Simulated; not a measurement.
# SiC/MoS2/Mg: a contact from a semiconductor to a metal, part 3 of 5

Wanted: barrier heights, local density of states and T(E) for SiC/MoS2/Mg. The semiconductor is SiC zinc blende(111), undoped, with its far face capped by hydrogen, and the metal is Mg hcp(0001), with MoS2 3R layers between them (two layers in the relaxed core). After relaxation the nearest pair at the metal is Mg–S at 2.86 Å, at a slant. The common net has a side of 3.097 Å, which strains the semiconductor by +0.0 %, the layer between by -2.3 % and the metal by -2.9 %, against typed lattice constants near PBE's. The first steps treat the bulk crystals alone.

PBE+D3(BJ) DFT, plane waves, PAW files (the session's first sound run).

So far. Step 4 (Relaxation): The largest force component on a free atom ends at 0.019 eV/Å. At one or more of this run's solves the program warned of density in the dipole ramp over its bound, where dipole, forces and levels can be off.

### 5. The contact's transmission, atomic planes in the barrier 3, gap between the electrodes 7.83 Å

This step: PBE DFT, plane waves, PAW files; ballistic transmission by layer matching between semi-infinite leads.

System of this step: SiC/MoS2/Mg. The cell holds 30 atoms: 7 C, 7 Si, 2 S, 1 Mo, 12 Mg and 1 H. Cell: a = 3.097 Å, b = 3.097 Å, c = 66.569 Å, α = 90.0°, β = 90.0°, γ = 120.0°. Regions: left electrode, 14 atoms (7 C and 7 Si); barrier, 3 atoms (2 S and 1 Mo); right electrode, 12 atoms (12 Mg). Vacuum lies along c.

The semiconductor is one lead and the metal the other. The lead's open channels mark its band edges against the Fermi level.

The input, input.yaml:

```yaml
crystal:
  lattice:
    - [3.097, 0.0, 0.0]
    - [-1.5485, 2.6820806755, 0.0]
    - [0.0, 0.0, 66.5690376445]
  atoms:
    - { symbol: C, position: [0.66666667, 0.33333333, 0.1216781898] }
    - { symbol: Si, position: [0.0, 0.0, 0.1310313134] }
    - { symbol: C, position: [0.0, 0.0, 0.1593436927] }
    - { symbol: Si, position: [0.33333333, 0.66666667, 0.1686968162] }
    - { symbol: C, position: [0.33333333, 0.66666667, 0.1970091955] }
    - { symbol: Si, position: [0.66666667, 0.33333333, 0.206362319] }
    - { symbol: C, position: [0.66666667, 0.33333333, 0.2346746983] }
    - { symbol: Si, position: [0.0, 0.0, 0.2440278219] }
    - { symbol: C, position: [0.0, 0.0, 0.2723402011] }
    - { symbol: Si, position: [0.33333333, 0.66666667, 0.2816933247] }
    - { symbol: C, position: [0.33333333, 0.66666667, 0.3100057039] }
    - { symbol: Si, position: [0.66666667, 0.33333333, 0.3193588275] }
    - { symbol: C, position: [0.66666667, 0.33333333, 0.3478081859] }
    - { symbol: Si, position: [0.0, 0.0, 0.3567315152] }
    - { symbol: S, position: [0.33333333, 0.66666667, 0.3914910385] }
    - { symbol: Mo, position: [0.0, 0.0, 0.4161125652] }
    - { symbol: S, position: [0.33333333, 0.66666667, 0.4409182712] }
    - { symbol: Mg, position: [0.66666667, 0.33333333, 0.4744096906] }
    - { symbol: Mg, position: [0.33333333, 0.66666667, 0.5125739467] }
    - { symbol: Mg, position: [0.66666667, 0.33333333, 0.5505089897] }
    - { symbol: Mg, position: [0.33333333, 0.66666667, 0.5887686584] }
    - { symbol: Mg, position: [0.66666667, 0.33333333, 0.6270283272] }
    - { symbol: Mg, position: [0.33333333, 0.66666667, 0.665287996] }
    - { symbol: Mg, position: [0.66666667, 0.33333333, 0.7035476648] }
    - { symbol: Mg, position: [0.33333333, 0.66666667, 0.7418073336] }
    - { symbol: Mg, position: [0.66666667, 0.33333333, 0.7800670024] }
    - { symbol: Mg, position: [0.33333333, 0.66666667, 0.8183266712] }
    - { symbol: Mg, position: [0.66666667, 0.33333333, 0.85658634] }
    - { symbol: Mg, position: [0.33333333, 0.66666667, 0.8948460088] }
    - { symbol: H, position: [0.66666667, 0.33333333, 0.1051539912] }
kpoints:
  mp_grid: { grid: [12, 12, 1] }
scf:
  occupations: { method: fermi_dirac, width: 0.1 }
  max_iter: 150
hamiltonian:
  xc: pbe
efield:
  axis: 3
  dipole_correction: true
output:
  transmission:
    kmesh: [18, 18]
    e_range: [-2.5, 2.5]
    de: 0.05
    leads: [[5, 7], [23, 25]]
  dos: { projected: true, e_range: [-6, 5], de: 0.05 }
  write_potential: true
  write_density: true
  volumetric_format: npy
  elf: true
```

The run is started by

```sh
dft run input.yaml --threads 4 --pin off --max-ram 10240MiB --backend cpu --events-out ev --progress --plain --runs-dir out
```

Numbers of over 12 decimals in the logs are rounded to 6 here.

Log:

```text
[...]
Crystal: 30 atoms, lattice volume = 552.949 Å³
Basis set: ecut = 420 eV, 10747 PW (Γ)
Bands: 132, of which v1, the nominal top of the filled ones, is band 102 counted from 1 (101 counted from 0)
Symmetry: 6 space group operations
[...]
k-points: 19 of 144 (time reversal used)
[...]
SCF iter   1: F=—  HF=-36072.658178 eV  |F-HF|=—  |Δ(HF+E_count)|=         —  Δρ=5.37e-3  dr2=1.78e1  ethr=1.77e-3  p=-0.063 e·Å  D=-2.07e-2 V/Å  ΔV_dip=1.38 eV  dr2_dipole=1.20e1  V_vac-E_F(+/−)=3.73/2.40 eV  ⟨swp⟩=10.2  Hψ=13431  notcnv=0  defer=125
[...]
SCF iter  22: F=-36072.518031 eV  HF=-36072.518031 eV  |F-HF|=1.57e-8  |Δ(HF+E_count)|=   3.02e-7  Δρ=1.06e-6  dr2=2.00e-8  ethr=4.93e-11  p=-0.031 e·Å  D=-1.03e-2 V/Å  ΔV_dip=0.68 eV  dr2_dipole=8.76e-11  V_vac-E_F(+/−)=3.68/3.04 eV  ⟨swp⟩=17.1  Hψ=11781  notcnv=0
[...]
SCF 1 converged in 22 iterations: F = -36072.518031 eV  dr2 = 2.00e-8
[...]
transmission: 198 of 1961 steps passed
transmission: 394 of 1961 steps passed
[...]
transmission: 1961 of 1961 steps passed
WARN: The output density's exchange-correlation potential varies sharply where the density is thin. Do not read a vacuum level from v_tot or v_xc, or from such a field of the output density. On a cell that repeats whose density bears no net charge and no dipole along the vacuum's axis use v_es (v_loc + v_h of the components); under efield.dipole_correction with no amplitude use v_es + v_field, which holds any externa [...]
SCF converged after 22 iterations
Free energy (F): -36072.518031 eV
[...]
Internal energy: -36072.269356 eV  (E = F + TS)
E sigma→0 (E₀):  -36072.393693 eV
Entropy (-TS):   -0.248675 eV (-8.289 meV/atom)
Fermi energy:    6.290527 eV
Dipole field:    D = -0.010291 V/Å  (p = -0.031446 e·Å, saw-weighted, corrected)
Work function:   Φ+ = 3.6799 eV (in doubt: plateau slope 2.9e-1 eV/Å)   Φ− = 3.0389 eV
[...]
--- Band table (eV; the first three rows and the last of 19) ---
  k-point 0: bands = [... 98 lower, 4.9366, 5.1380, 5.1380, 5.4436, 6.2859, 7.2027, 7.5756, 7.5756, ... 26 higher]
  k-point 1: bands = [... 98 lower, 4.7790, 4.8703, 5.0661, 5.5477, 6.3718, 7.0896, 7.3809, 7.5067, ... 26 higher]
  k-point 2: bands = [... 98 lower, 4.6355, 4.8519, 5.0000, 5.7584, 6.3798, 6.8333, 7.2541, 7.2947, ... 26 higher]
  k-point 18: bands = [... 98 lower, 6.0924, 6.2068, 6.2157, 6.2409, 6.4133, 6.4323, 6.4742, 6.7481, ... 26 higher]
--- Transmission ---
  basis      : 73 plane waves across, 53 finite elements along
  points     : 37, standing for a mesh of 18 x 18
  energies   : 101 from -2.500000 to 2.500000 eV about the Fermi level, 0.050000 eV apart; the leads are filled to 0.000000 eV, and channels, transmission and decay are at 0.000000 eV
  crystal 0  : C1Si1, at the sites [5, 7], period 2.5074 Å, over 16.30 Å; its Hamiltonian steps by up to 28.3 meV: too much for a lead, lay more layers or, if its atoms are ordered, name the step of that order
    offset         : up to 0.0000 Å between an atom of the period and one for which it stands
    channels       : 0.000000e0 a spin
    conductance    : none, the energies end too early or step too widely for 300 K: set another output.transmission.e_range or a lower de, or, where they end at an eighth of basis.ecutwfc, a higher one
    slowest decay  : 0.1122 /Å at (0.5000, 0.0000)
  crystal 1  : Mg2, at the sites [23, 25], period 5.0938 Å, over 25.47 Å; its Hamiltonian steps by up to 8.5 meV
[...]
channels       : 7.438272e-1 a spin
[...]
slowest decay  : 0.0162 /Å at (0.2778, 0.0556)
  junction   : crystal 0 to crystal 1, 16.88 to 43.71 Å
    transmission   : 0.000000e0 a spin
[...]
```

The job ended after 2.9 min (4 threads of Arm Neoverse V2, shared host; peak memory 2.7 GiB; 11 min of CPU time).

In the SCF lines HF is the Harris–Foulkes energy and dr2 the Hartree energy of the density residual, in eV; the loop may stop once dr2 is under the threshold and the program's other checks hold. Hψ counts applications of the Hamiltonian.

This step gave:

```yaml
free_energy: -36072.5180 eV
fermi_energy: 6.291 eV
level_to_which_the_leads_are_filled: 0 eV from the Fermi level
transmission_at_the_fermi_level_a_spin_zone_mean: 0
channels_of_the_lower_lead: 0
channels_of_the_upper_lead: 0.7438
potential_step_in_the_lower_lead: 28.3 meV
potential_step_in_the_upper_lead: 8.5 meV
```

One spin. Transmission, zone mean against energy, zero at the Fermi level:

| energy (eV) | transmission, zone mean |
| --- | --- |
| -2.400 | 0.169 |
| -2.200 | 0.236 |
| -2.000 | 0.106 |
| -1.800 | 0.0372 |
| -1.600 | 0.00255 |
| -1.400 | 2.1e-4 |
| -1.200 | 5.0e-4 |
| -1.000 | 0 |
| -0.800 | 0 |
| -0.600 | 0 |
| -0.400 | 0 |
| -0.200 | 0 |
| 0.000 | 0 |
| 0.200 | 1.8e-4 |
| 0.400 | 0.00183 |
| 0.600 | 0.00719 |
| 0.800 | 0.0305 |
| 1.000 | 0.0568 |
| 1.200 | 0.0739 |
| 1.400 | 0.0998 |
| 1.600 | 0.116 |
| 1.800 | 0.123 |
| 2.000 | 0.134 |
| 2.150 | 0.181 |
| 2.200 | 0.181 |
| 2.400 | 0.152 |

One spin. Open channels, zone mean against energy, zero at the Fermi level:

| energy (eV) | lower lead | upper lead |
| --- | --- | --- |
| -2.400 | 1.35 | 0.873 |
| -2.200 | 1.03 | 0.920 |
| -2.000 | 0.75 | 0.948 |
| -1.800 | 0.583 | 0.944 |
| -1.600 | 0.398 | 0.907 |
| -1.400 | 0.194 | 0.963 |
| -1.200 | 0.0401 | 1.02 |
| -1.000 | 0 | 0.929 |
| -0.800 | 0 | 0.910 |
| -0.600 | 0 | 0.713 |
| -0.400 | 0 | 0.744 |
| -0.200 | 0 | 0.818 |
| 0.000 | 0 | 0.744 |
| 0.200 | 0.00926 | 0.892 |
| 0.400 | 0.0278 | 0.954 |
| 0.600 | 0.0648 | 1.16 |
| 0.800 | 0.120 | 1.31 |
| 1.000 | 0.176 | 1.25 |
| 1.200 | 0.213 | 1.25 |
| 1.400 | 0.306 | 1.32 |
| 1.600 | 0.343 | 1.32 |
| 1.800 | 0.398 | 1.23 |
| 2.000 | 0.528 | 1.23 |
| 2.200 | 0.565 | 1.30 |
| 2.400 | 0.602 | 1.50 |

Projected DOS an atom over height of the atomic layer and energy from the Fermi level. Layers: H C Si C Si C Si C Si C Si C Si C Si S Mo S Mg Mg Mg Mg Mg Mg Mg Mg Mg Mg Mg Mg; projections on atoms miss part of the total, and the computed bands can run out at the top of the range; a column is the mean of 2 neighbouring layers, the last of those left over.

Ten even steps from '0' (0.00 states/eV) to '9' (1.38 states/eV), each cell a mean:
```
121111110000000
122222210000000
122221111000000
111111232000000
011001123000000
000000014000000
000000027000000
000000029000000
000000027111111
000000012111100
000000033000000
000000001111001
000000001111111
112221003111112
123222126112212
243333235111112
243334335112211
243434445111111
233343435121121
233223345111111
222222334111111
322222236111101
```
Columns: height of the atomic layer (Å) from 7.55 to 58.3 (not evenly spaced); rows upwards: energy from the Fermi level (eV) from -6 to 5.

Valence density in the ca plane at fractional y = 0.333, with atoms of C and Si and Mg and H within 0.2 Å of it. It is the smooth field of the valence electrons, not physical close to the nuclei.

Values in e/Å³, 5 rows by 16 columns, each cell a mean:
```
0.0 0.0 0.0 0.0 0.0 0.0 0.3 0.9 0.6 0.1 0.2 0.1 0.3 0.4 0.5 1.0
0.0 0.0 0.0 0.0 0.0 0.0 0.9 1.7 0.9 0.1 0.1 0.1 0.2 0.2 1.0 1.6
0.0 0.0 0.0 0.0 0.0 0.0 0.3 0.9 0.6 0.1 0.2 0.1 0.3 0.4 0.6 1.0
0.0 0.0 0.0 0.0 0.0 0.0 0.0 0.3 0.3 0.3 0.6 0.3 0.4 0.4 0.2 0.4
0.0 0.0 0.0 0.0 0.0 0.0 0.0 0.2 0.3 0.3 0.6 0.3 0.4 0.4 0.2 0.4
```
Columns run along c (16.0 Å, from fractional 0.01 to 0.25 of the cell), rows up along a (3.1 Å). Atoms in or near the plane, at fractional coordinates: C at (0.12, 0.67), Si at (0.21, 0.67), C at (0.23, 0.67), H at (0.11, 0.67).

ELF in the ca plane at fractional y = 0.333, with atoms of C and Si and Mg and H within 0.2 Å of it. It is the smooth field of the valence electrons, not physical close to the nuclei.

Ten even steps from '0' (0.02) to '9' (0.91), each cell a mean:
```
21245531147864467898521134432222245432101102
20001100124322797467510000112332111111024420
20000000022133897026510000012443100000032330
20011110135422798577510011112332111111024420
21246531247864457898521245542222245543101103
24689953357874113566533578862232378874222355
35799963456763101333443588863342389875335666
23579852357874224676532478852232378864222245
```
Columns run along c (16.0 Å, from fractional 0.25 to 0.49 of the cell), rows up along a (3.1 Å). Atoms in or near the plane, at fractional coordinates: Si at (0.32, 0.67), C at (0.35, 0.67), Mg at (0.47, 0.67).

Electrostatic potential energy in the ca plane at fractional y = 0.333, with atoms of C and Si and Mg and H within 0.2 Å of it. With pseudopotentials it is smooth inside the atoms' cores, unlike the true potential.

Values in eV, 5 rows by 16 columns, each cell a mean:
```
 -8  -2   8   7   6   3   6   7  -2 -18   5   6   6   0 -19   4
-34 -17   9   9   8   7   8   7 -15 -46   3   8   8 -10 -49   1
 -9  -2   8   7   6   4   6   6  -3 -19   5   6   6   0 -20   4
  5  -2   6   1   0  -9   0   2   6   4   7   1   4   6   4   7
  5  -2   6   1   0 -10   0   2   6   4   7   1   4   7   5   7
```
Columns run along c (16.0 Å, from fractional 0.34 to 0.58 of the cell; values clipped at the 3rd and 97th percentile), rows up along a (3.1 Å). Atoms in or near the plane, at fractional coordinates: C at (0.35, 0.67), Mg at (0.47, 0.67), Mg at (0.55, 0.67).

The semiconductor's channels close between -1.15 and +0.20 eV. In the worse lead the potential repeats within 28 meV, which the program flags as too much for a lead, so a field runs through the lead, as a polar stacking gives, or the lead is short. At one or more of this run's solves the program warned of density in the dipole ramp over its bound, where dipole, forces and levels can be off.

[end of part 3 of 5]

[Logs are printed without paths, hosts, clocks, repeated set-up lines and the standing remarks that a program may print on its own settings, such as how far it seeks lower states.]

[Hosts, paths, dates, database ids (printed as entryN), source tags and the programs' standing remarks are cut or masked in the printed files.]
